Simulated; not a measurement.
Computed results, one entry a study.

```
! title: Phonon-limited resistivity of AlVZn in the AlB2 type
! method: DFT PBE, scalar-relativistic, plane waves, PAW; PAW set soft_1
! program: unnamed code
! settings of one run: cutoff 420 eV, 9×9×9 k-mesh, Methfessel-Paxton occupations, smearing width 0.2 eV, 12×12×16 scattering mesh, 3×3×3 q-mesh, PAW set soft 1
! cost: 9 runs, 20 min in all on 4 threads of AMD EPYC 9R14 (Zen 4), shared host (the runs of this entry)
! notes: The structure was built from a prototype and need not be the compound’s stable phase. This run has no spin polarisation, although V can carry a moment. The program’s warnings: phonon interpolation lacks quadrupole term. The structure is a hand-built model. At 800 K the mean free path from ρℓ/ρ falls to about 0.70 nm in the direction where it is shortest, a few atomic spacings, where real metals begin to saturate below the Boltzmann values. By the run’s own test, which takes the component that moves most, the resistivity at 300 K moves by 6 % between its two finest scattering meshes, so it is not converged. [rest of the remark cut]
! run: PBE, q 3×3×3, k 9×9×9, scattering 12×12×16
! coupling constant λ: 0.508
! log mean phonon energy ħω_log: 16.8 meV
! states at the Fermi level: 1.73 states/eV/spin/cell
! resistivity at 300 K: 64.9, 64.9, 40.9 μΩ cm (xx, yy, zz)
! Drude plasma energy: 2.84, 2.84, 4.05 eV (xx, yy, zz)
! resistivity times mean free path: 13.2, 13.2, 8.94 × 10⁻¹⁶ Ω m² (xx, yy, zz)
! Hall coefficient at 300 K: -12, -12, -25 (field along x, y, z) × 10⁻¹¹ m³/C
! change between its two finest scattering meshes: λ 2 %, resistivity at 300 K 6 %
! time of that run: 6.8 min
CELL_PARAMETERS angstrom
4.25359 0.00000 0.00000
-2.12679 3.68371 0.00000
0.00000 0.00000 2.75719
ATOMIC_POSITIONS crystal
V 0.00000 0.00000 0.00000
Al 0.33333 0.66667 0.50000
Zn 0.66667 0.33333 0.50000
```

[Logs are printed without paths, hosts, clocks, repeated set-up lines and the standing remarks that a program may print on its own settings, such as how far it seeks lower states.]

[Hosts, paths, dates, database ids (printed as entryN), source tags and the programs' standing remarks are cut or masked in the printed files.]
